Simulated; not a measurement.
# MoSeS monolayer, Janus: modes against uniaxial strain along a, the zigzag direction, with the width clamped

Wanted: the shifts of the zone-centre modes of MoSeS monolayer, Janus with strain.

Main program and level: unnamed code; DFT PBEsol, scalar-relativistic, plane waves, PAW; PAW set soft_1.

This is a report of a sequence of runs, with most program output left out.

**1. Set-up**

The cell holds 3 atoms: 1 Mo, 1 S and 1 Se. Its edges and angles: a = 3.300 Å, b = 3.300 Å, c = 30.400 Å, α = 90.0°, β = 90.0°, γ = 120.0°. Vacuum lies along c. The height across the vacuum is the one that the program set for its solve, not the one typed.

**2. A rough relaxation first**

The start is far from rest, so a relaxation with loose tolerances brings it close first. The program lengthens the typed cell of 20.0 Å along the normal to 30.4 Å, as its cut-off of the electrostatics needs, and moves no atom.

input.yaml

```yaml
crystal:
  lattice:
    - [3.3, 0.0, 0.0]
    - [-1.65, 2.85788, 0.0]
    - [0.0, 0.0, 20.0]
  atoms:
    - { symbol: Mo, position: [0.333333, 0.666667, 0.5] }
    - { symbol: S, position: [0.666667, 0.333333, 0.58] }
    - { symbol: Se, position: [0.666667, 0.333333, 0.415] }
  periodic: [true, true, false]
kpoints:
  mp_grid: { grid: [9, 9, 1] }
hamiltonian:
  xc: pbesol
  pseudopotentials: { kind: paw, paw: { folder: soft_1 }, xc_functional: pbe }
scf:
  occupations: { method: gaussian, width: 0.1 }
output:
  forces: true
  stress: true
  eigenvalues: true
relax:
  adjacent_minimum: "off"
  f_tol: 0.05
  max_steps: 80
  cell: { stress_2d_tol: 0.02 }
```

On the command line:

```sh
dft run input.yaml --threads 4 --pin off --max-ram 16384MiB --backend cpu --events-out ev --progress --plain --runs-dir out
```

Run time: 19 s. Hardware: 4 threads of Arm Neoverse V1, shared host; peak memory 0.58 GiB; 68 s of CPU time.

The steps of the relaxation:

| step | energy less that of the first step (eV) | largest force component (eV/Å) | volume (Å³) |
| --- | --- | --- | --- |
| 1 | 0.0000 | 1.6052 | 286.70 |
| 2 | -0.1302 | 1.0418 | 270.38 |
| 3 | -0.1762 | 0.2169 | 267.86 |
| 4 | -0.1798 | 0.0286 | 270.56 |
| 5 | -0.1799 | 0.0023 | 270.09 |
| 6* | -0.1794 | 0.0025 | 270.09 |

Relaxation steps marked * repeat the geometry before them on a plane-wave basis chosen anew for their cell, so energy and pressure can jump there.

The run keeps the 6 symmetry operations that it works with, so distortions that break them were not tested.

| cell as run | before | after | change |
| --- | --- | --- | --- |
| a (Å) | 3.300 | 3.203 | -2.9 % |
| b (Å) | 3.300 | 3.203 | -2.9 % |

The atoms that moved most (Å, along periodic axes as changes of fractional coordinates times the final cell, across vacuum about the mean position):

| atom | dx | dy | dz | length |
| --- | --- | --- | --- | --- |
| S2 | 0.000 | 0.000 | -0.051 | 0.051 |
| Se3 | 0.000 | 0.000 | 0.027 | 0.027 |
| Mo1 | 0.000 | 0.000 | 0.024 | 0.024 |

Final coordinates:

```xyz
3
Lattice="3.2030 0.0000 0.0000 -1.6015 2.7739 0.0000 0.0000 0.0000 30.4000" Properties=species:S:1:pos:R:3
Mo    0.0000    1.8492   10.0243
S     1.6015    0.9246   11.5487
Se    1.6015    0.9246    8.3270
```

This step gave:

```
gap on the k-mesh : 1.702 eV
area per atom     : 2.962 Å²
```

The relaxation ends with a largest force component of 0.0025 eV/Å.

**3. Bringing the structure to rest**

Harmonic phonons are second derivatives at a point where the forces vanish, and they are wanted at zero stress, so atoms and cell are relaxed first.

input.yaml

```yaml
crystal:
  lattice:
    - [3.2029693327, 0.0, 0.0]
    - [-1.6014846663, 2.7738528096, 0.0]
    - [0.0, 0.0, 30.4]
  atoms:
    - { symbol: Mo, position: [0.3333333333, 0.6666666667, 0.3297463016] }
    - { symbol: S, position: [0.6666666667, 0.3333333333, 0.3798918377] }
    - { symbol: Se, position: [0.6666666667, 0.3333333333, 0.2739144923] }
  periodic: [true, true, false]
kpoints:
  mp_grid: { grid: [12, 12, 1] }
hamiltonian:
  xc: pbesol
  pseudopotentials: { kind: paw, paw: { folder: soft_1 }, xc_functional: pbe }
scf:
  occupations: { method: gaussian, width: 0.02 }
output:
  forces: true
  stress: true
  eigenvalues: true
  write_density: true
  write_potential: true
  elf: true
  volumetric_format: npy
relax:
  adjacent_minimum: "off"
  f_tol: 0.005
  max_steps: 80
  cell: { stress_2d_tol: 0.02 }
```

It took 10 s on 4 threads; peak memory 0.6 GiB.

Little changed from the start: no atom moved by 0.005 Å and no cell edge by 0.1 %.

ELF in the ac plane at fractional y = 0.333, with atoms of S and Se within 0.2 Å of it. It is the smooth field of the valence electrons, not physical close to the nuclei.

Ten even steps from '0' (0.00) to '9' (0.84), each cell a mean:
```
00000000000000000
00000000000000000
00000000000000000
00000000000000000
00000000000000000
00000000000000000
00000000000000000
00000000000000000
00000000000000000
00000000000000000
00000000000000000
00000000000000000
00000000000000000
20000124678887754
74112589986556999
43222345665556665
33222345555555554
75213689875446898
31000146789999875
00000000011111100
00000000000000000
00000000000000000
00000000000000000
00000000000000000
```
Columns run along a (3.2 Å), rows up along c (30.4 Å). Atoms in or near the plane, at fractional coordinates: S at (0.67, 0.38), Se at (0.67, 0.27).

Electrostatic potential energy in the ac plane at fractional y = 0.333, with atoms of S and Se within 0.2 Å of it. With pseudopotentials it is smooth inside the atoms' cores, unlike the true potential.

Ten even steps from '0' (-22 eV) to '9' (0 eV), each cell a mean:
```
99999999999999999
99999999999999999
99999999999999999
99999999999999999
99999999999999999
99999999999999999
99999999999999999
99999999999999999
99999999999999999
99999999999999999
99999999999999999
99999999999999999
99999999999999999
99999999999999999
78998873100000125
54434455433333345
54333455444444445
67888751025665102
99999998887778889
99999999999999999
99999999999999999
99999999999999999
99999999999999999
99999999999999999
```
Columns run along a (3.2 Å; values clipped at the 3rd and 97th percentile), rows up along c (30.4 Å). Atoms in or near the plane, at fractional coordinates: S at (0.67, 0.38), Se at (0.67, 0.27).

Valence density in the ac plane at fractional y = 0.333, with atoms of S and Se within 0.2 Å of it. It is the smooth field of the valence electrons, not physical close to the nuclei.

Values in e/Å³, 24 rows by 14 columns, each cell a mean:
```
 0  0  0  0  0  0  0  0  0  0  0  0  0  0
 0  0  0  0  0  0  0  0  0  0  0  0  0  0
 0  0  0  0  0  0  0  0  0  0  0  0  0  0
 0  0  0  0  0  0  0  0  0  0  0  0  0  0
 0  0  0  0  0  0  0  0  0  0  0  0  0  0
 0  0  0  0  0  0  0  0  0  0  0  0  0  0
 0  0  0  0  0  0  0  0  0  0  0  0  0  0
 0  0  0  0  0  0  0  0  0  0  0  0  0  0
 0  0  0  0  0  0  0  0  0  0  0  0  0  0
 0  0  0  0  0  0  0  0  0  0  0  0  0  0
 0  0  0  0  0  0  0  0  0  0  0  0  0  0
 0  0  0  0  0  0  0  0  0  0  0  0  0  0
 0  0  0  0  0  0  0  0  0  0  0  0  0  0
 0  0  0  0  0  0  0  0  0  0  0  0  0  0
 0  0  0  0  0  0  1  1  1  1  1  1  1  1
 0  0  0  0  0  0  1  1  1  1  1  1  1  0
 0  0  0  0  0  0  0  1  1  1  1  1  1  0
 0  0  0  0  0  0  1  3 11 22 17  6  2  1
 0  0  0  0  0  0  0  0  0  0  0  0  0  0
 0  0  0  0  0  0  0  0  0  0  0  0  0  0
 0  0  0  0  0  0  0  0  0  0  0  0  0  0
 0  0  0  0  0  0  0  0  0  0  0  0  0  0
 0  0  0  0  0  0  0  0  0  0  0  0  0  0
 0  0  0  0  0  0  0  0  0  0  0  0  0  0
```
Columns run along a (3.2 Å), rows up along c (30.4 Å). Atoms in or near the plane, at fractional coordinates: S at (0.67, 0.38), Se at (0.67, 0.27).

**4. Tight relaxation**

Phonons need small forces and stress, so the relaxation is finished with tight tolerances on 12×12×1 k points.

Edit input.yaml of step 3 so:

```diff
@@ -16,3 +16,3 @@
 scf:
-  occupations: { method: gaussian, width: 0.02 }
+  occupations: { method: fixed }
 output:
@@ -27,4 +27,4 @@
   adjacent_minimum: "off"
-  f_tol: 0.005
-  max_steps: 80
-  cell: { stress_2d_tol: 0.02 }
+  f_tol: 0.001
+  max_steps: 60
+  cell: { stress_2d_tol: 0.002 }
```

Run time: 17 s. Hardware: 4 threads; peak memory 0.6 GiB.

Little changed from the start: no atom moved by 0.005 Å and no cell edge by 0.1 %.

This step gave:

```yaml
gap_on_the_k_mesh: 1.701 eV
```

Electrostatic potential energy in the ac plane at fractional y = 0.333, with atoms of S and Se within 0.2 Å of it. With pseudopotentials it is smooth inside the atoms' cores, unlike the true potential.

Values in eV, 24 rows by 14 columns, each cell a mean:
```
  0   0   0   0   0   0   0   0   0   0   0   0   0   0
  0   0   0   0   0   0   0   0   0   0   0   0   0   0
  0   0   0   0   0   0   0   0   0   0   0   0   0   0
  0   0   0   0   0   0   0   0   0   0   0   0   0   0
  0   0   0   0   0   0   0   0   0   0   0   0   0   0
  0   0   0   0   0   0   0   0   0   0   0   0   0   0
  0   0   0   0   0   0   0   0   0   0   0   0   0   0
  0   0   0   0   0   0   0   0   0   0   0   0   0   0
  0   0   0   0   0   0   0   0   0   0   0   0   0   0
  0   0   0   0   0   0   0   0   0   0   0   0   0   0
  0   0   0   0   0   0   0   0   0   0   0   0   0   0
  0   0   0   0   0   0   0   0   0   0   0   0   0   0
  0   0   0   0   0   0   0   0   0   0   0   0   0   0
  0   0   0   0   0   0   0  -1  -1  -1  -1  -1  -1   0
 -5  -3  -2  -2  -3  -8 -16 -20 -21 -22 -22 -21 -18 -12
-10 -12 -13 -13 -11 -10 -12 -14 -15 -15 -15 -14 -13 -10
-11 -13 -14 -14 -12 -10 -11 -12 -13 -13 -13 -13 -12 -10
 -8  -4  -3  -3  -6 -13 -21 -19 -11  -7  -8 -15 -21 -17
 -1  -1  -1  -1  -1  -2  -2  -3  -4  -5  -5  -4  -3  -2
  0   0   0   0   0   0   0   0   0   0   0   0   0   0
  0   0   0   0   0   0   0   0   0   0   0   0   0   0
  0   0   0   0   0   0   0   0   0   0   0   0   0   0
  0   0   0   0   0   0   0   0   0   0   0   0   0   0
  0   0   0   0   0   0   0   0   0   0   0   0   0   0
```
Columns run along a (3.2 Å; values clipped at the 3rd and 97th percentile), rows up along c (30.4 Å). Atoms in or near the plane, at fractional coordinates: S at (0.67, 0.38), Se at (0.67, 0.27).

ELF in the ac plane at fractional y = 0.333, with atoms of S and Se within 0.2 Å of it. It is the smooth field of the valence electrons, not physical close to the nuclei.

Values, 24 rows by 14 columns, each cell a mean:
```
0.00 0.00 0.00 0.00 0.00 0.00 0.00 0.00 0.00 0.00 0.00 0.00 0.00 0.00
0.00 0.00 0.00 0.00 0.00 0.00 0.00 0.00 0.00 0.00 0.00 0.00 0.00 0.00
0.00 0.00 0.00 0.00 0.00 0.00 0.00 0.00 0.00 0.00 0.00 0.00 0.00 0.00
0.00 0.00 0.00 0.00 0.00 0.00 0.00 0.00 0.00 0.00 0.00 0.00 0.00 0.00
0.00 0.00 0.00 0.00 0.00 0.00 0.00 0.00 0.00 0.00 0.00 0.00 0.00 0.00
0.00 0.00 0.00 0.00 0.00 0.00 0.00 0.00 0.00 0.00 0.00 0.00 0.00 0.00
0.00 0.00 0.00 0.00 0.00 0.00 0.00 0.00 0.00 0.00 0.00 0.00 0.00 0.00
0.00 0.00 0.00 0.00 0.00 0.00 0.00 0.00 0.00 0.00 0.00 0.00 0.00 0.00
0.00 0.00 0.00 0.00 0.00 0.00 0.00 0.00 0.00 0.00 0.00 0.00 0.00 0.00
0.00 0.00 0.00 0.00 0.00 0.00 0.00 0.00 0.00 0.00 0.00 0.00 0.00 0.00
0.00 0.00 0.00 0.00 0.00 0.00 0.00 0.00 0.00 0.00 0.00 0.00 0.00 0.00
0.00 0.00 0.00 0.00 0.00 0.00 0.00 0.00 0.00 0.00 0.00 0.00 0.00 0.00
0.00 0.00 0.00 0.00 0.00 0.01 0.02 0.04 0.06 0.07 0.06 0.05 0.03 0.01
0.15 0.04 0.01 0.02 0.09 0.27 0.46 0.60 0.67 0.70 0.69 0.64 0.54 0.38
0.60 0.29 0.13 0.17 0.45 0.74 0.83 0.76 0.57 0.48 0.51 0.66 0.81 0.81
0.34 0.25 0.22 0.23 0.30 0.43 0.53 0.57 0.52 0.46 0.48 0.55 0.56 0.48
0.32 0.25 0.23 0.24 0.29 0.38 0.45 0.48 0.47 0.45 0.46 0.48 0.48 0.42
0.62 0.36 0.19 0.24 0.50 0.72 0.76 0.68 0.51 0.39 0.44 0.59 0.73 0.76
0.26 0.09 0.03 0.05 0.17 0.41 0.60 0.71 0.77 0.79 0.79 0.75 0.67 0.52
0.01 0.00 0.00 0.00 0.01 0.02 0.05 0.09 0.13 0.15 0.14 0.11 0.07 0.04
0.00 0.00 0.00 0.00 0.00 0.00 0.00 0.00 0.00 0.00 0.00 0.00 0.00 0.00
0.00 0.00 0.00 0.00 0.00 0.00 0.00 0.00 0.00 0.00 0.00 0.00 0.00 0.00
0.00 0.00 0.00 0.00 0.00 0.00 0.00 0.00 0.00 0.00 0.00 0.00 0.00 0.00
0.00 0.00 0.00 0.00 0.00 0.00 0.00 0.00 0.00 0.00 0.00 0.00 0.00 0.00
```
Columns run along a (3.2 Å), rows up along c (30.4 Å). Atoms in or near the plane, at fractional coordinates: S at (0.67, 0.38), Se at (0.67, 0.27).

Valence density in the ac plane at fractional y = 0.333, with atoms of S and Se within 0.2 Å of it. It is the smooth field of the valence electrons, not physical close to the nuclei.

Ten steps, logarithmic in the rise over the least value, from '_' (0 e/Å³) to '@' (23 e/Å³), each cell a mean:
```
__________________________________
__________________________________
__________________________________
__________________________________
__________________________________
__________________________________
__________________________________
__________________________________
__________________________________
__________________________________
__________________________________
__________________________________
__________________________________
__________________________________
....______....::------::--------::
::::::::::::::::::::::::::::::::::
::::::::::::::::::::--------::::::
............::::==**%%@@@@##++--::
__________________............____
__________________________________
__________________________________
__________________________________
__________________________________
__________________________________
```
Columns run along a (3.2 Å), rows up along c (30.4 Å). Atoms in or near the plane, at fractional coordinates: S at (0.67, 0.38), Se at (0.67, 0.27).

The largest force component left is 0.14 meV/Å, within the tolerances set.

**5. Zone-centre response at rest**

The force constants come from the linear response of the density to a displacement.

The modes at rest are the reference of the series.

input.yaml, the sections that differ from step 4:

```yaml
crystal:
  lattice:
    - [3.2031081881, 0.0, 0.0]
    - [-1.601554094, 2.773973062, 0.0]
    - [0.0, 0.0, 30.4]
  atoms:
    - { symbol: Mo, position: [0.3333333333, 0.6666666667, 0.3297455859] }
    - { symbol: S, position: [0.6666666667, 0.3333333333, 0.379893902] }
    - { symbol: Se, position: [0.6666666667, 0.3333333333, 0.2739131437] }
  periodic: [true, true, false]
output:
  eigenvalues: true
phonons:
  method: dfpt
# kpoints, hamiltonian, scf: as in step 4
# relax: removed
```

Wall time 63 s (4 threads); peak memory 1.3 GiB.

This step gave:

```yaml
sum_rule_residual_before_enforcement: 9.31e-5 eV/Å²
point_group: 3m
highest_optical_mode_at_the_zone_centre_no_lo_to_term: 442.1 cm⁻¹
lowest_optical_zone_centre_mode: 207.0 cm⁻¹
```

Without the LO-TO term. Patterns of degenerate modes are one choice out of their space. The modes at Γ (shares of kinetic energy by element, %):

| mode | frequency (cm⁻¹) | symmetry | Mo % | S % | Se % |
| --- | --- | --- | --- | --- | --- |
| 1 | 0.0 | acoustic | 46 | 15 | 38 |
| 2 | 0.0 | acoustic | 46 | 15 | 38 |
| 3 | 0.0 | acoustic | 46 | 15 | 38 |
| 4 | 207.0 | E | 15 | 27 | 58 |
| 5 | 207.0 | E | 15 | 27 | 58 |
| 6 | 291.0 | A1 | 20 | 20 | 60 |
| 7 | 354.8 | E | 39 | 57 | 4 |
| 8 | 354.8 | E | 39 | 57 | 4 |
| 9 | 442.1 | A1 | 34 | 65 | 2 |

Displacements in mode 5 (207.0 cm⁻¹), the largest set to 1:
```
Mo1 -0.43 -0.07  0.00
S2  -1.00 -0.16  0.00
Se3  0.92  0.15  0.00
```

Displacements in mode 7 (354.8 cm⁻¹), the largest set to 1:
```
Mo1 -0.48 -0.01  0.00
S2   1.00  0.02  0.00
Se3  0.17  0.00  0.00
```

Before it was imposed, the acoustic sum rule was missed by 9.3e-5 eV/Å². Small misses are needed for a sound result but don't prove that mesh and cutoff are converged. The lowest optical mode is real, 207 cm⁻¹.

**6. A member of the series: uniaxial strain of +5 % along a, the zigzag direction, with the width clamped**

The cell takes a uniaxial strain of +5 % along a, the zigzag direction, with the width clamped. The cell is held, and the atoms relax in it.

input.yaml, the sections that differ from step 5:

```yaml
crystal:
  lattice:
    - [3.3632635976, 0.0, 0.0]
    - [-1.6816317988, 2.773973062, 0.0]
    - [0.0, 0.0, 30.4]
  atoms:
    - { symbol: Mo, position: [0.3316066283, 0.6632132566, 0.3297328907] }
    - { symbol: S, position: [0.6676021276, 0.3352042552, 0.3791550298] }
    - { symbol: Se, position: [0.6674579108, 0.3349158216, 0.274664711] }
  periodic: [true, true, false]
output:
  forces: true
  stress: true
  eigenvalues: true
relax:
  adjacent_minimum: "off"
  f_tol: 0.001
  max_steps: 60
# kpoints, hamiltonian, scf: as in step 5
# phonons: removed
```

The job ended after 49 s (4 threads; peak memory 0.71 GiB; 3.2 min of CPU time).

Step by step:

| step | energy less that of the first step (eV) | largest force component (eV/Å) |
| --- | --- | --- |
| 1 | 0.0000 | 0.0971 |
| 2 | -0.0002 | 0.1092 |
| 3 | -0.0006 | 0.0055 |
| 4 | -0.0006 | 0.0052 |
| 5 | -0.0006 | 0.0000 |
| 6 | -0.0006 | 0.0000 |

The run keeps the 2 symmetry operations that it works with, so distortions that break them were not tested.

The relaxed structure:

```cif
data_structure
_symmetry_space_group_name_H-M 'P 1'
_symmetry_Int_Tables_number 1
_cell_length_a 3.3633
_cell_length_b 3.2439
_cell_length_c 30.4000
_cell_angle_alpha 90.000
_cell_angle_beta 90.000
_cell_angle_gamma 121.225
_cell_volume 283.62
loop_
_atom_site_label
_atom_site_type_symbol
_atom_site_fract_x
_atom_site_fract_y
_atom_site_fract_z
_atom_site_occupancy
Mo1 Mo 0.33117 0.66234 0.32973 1
S2 S 0.66783 0.33566 0.37897 1
Se3 Se 0.66767 0.33533 0.27485 1
```

Numbers from this step:

```
gap on the k-mesh : 1.220 eV
area per atom     : 3.11 Å²
```

The largest force component left is 0.025 meV/Å.

**7. Zone-centre modes of the member: uniaxial strain of +5 % along a, the zigzag direction, with the width clamped**

The zone-centre modes follow for uniaxial strain of +5 % along a, the zigzag direction, with the width clamped.

input.yaml, the sections that differ from step 6:

```yaml
crystal:
  lattice:
    - [3.3632635976, 0.0, 0.0]
    - [-1.6816317988, 2.773973062, 0.0]
    - [0.0, 0.0, 30.4]
  atoms:
    - { symbol: Mo, position: [0.3311704045, 0.662340809, 0.3297317125] }
    - { symbol: S, position: [0.6678310019, 0.3356620039, 0.3789726102] }
    - { symbol: Se, position: [0.6676652603, 0.3353305205, 0.2748483088] }
  periodic: [true, true, false]
output:
  eigenvalues: true
phonons:
  method: dfpt
# kpoints, hamiltonian, scf: as in step 6
# relax: removed
```

Elapsed: 99 s, on 4 threads; peak memory 1.3 GiB.

Numbers from this step:

```yaml
sum_rule_residual_before_enforcement: 2.53e-4 eV/Å²
point_group: m
highest_optical_mode_at_the_zone_centre_no_lo_to_term: 431.4 cm⁻¹
lowest_optical_zone_centre_mode: 200.8 cm⁻¹
```

Without the LO-TO term. Patterns of degenerate modes are one choice out of their space. Modes at Γ, with each element's share of the kinetic energy:

| mode | frequency (cm⁻¹) | symmetry | Mo % | S % | Se % |
| --- | --- | --- | --- | --- | --- |
| 1 | 0.0 | acoustic | 46 | 15 | 38 |
| 2 | 0.0 | acoustic | 46 | 15 | 38 |
| 3 | 0.0 | acoustic | 46 | 15 | 38 |
| 4 | 200.8 | A'' | 15 | 27 | 58 |
| 5 | 204.5 | A' | 15 | 28 | 58 |
| 6 | 288.8 | A' | 20 | 20 | 60 |
| 7 | 337.6 | A'' | 39 | 57 | 4 |
| 8 | 348.1 | A' | 40 | 56 | 5 |
| 9 | 431.4 | A' | 33 | 66 | 1 |

The lowest optical mode is real, 201 cm⁻¹, and the highest lies at 431.4 cm⁻¹.

Between step 5 and this run (strain 5 %) the value for the highest optical mode at the zone centre (no LO-TO term) moves from 442 cm⁻¹ to 431 cm⁻¹ (-2 %).

[end of part 1 of 2]

[Logs are printed without paths, hosts, clocks, repeated set-up lines and the standing remarks that a program may print on its own settings, such as how far it seeks lower states.]

[Hosts, paths, dates, database ids (printed as entryN), source tags and the programs' standing remarks are cut or masked in the printed files.]
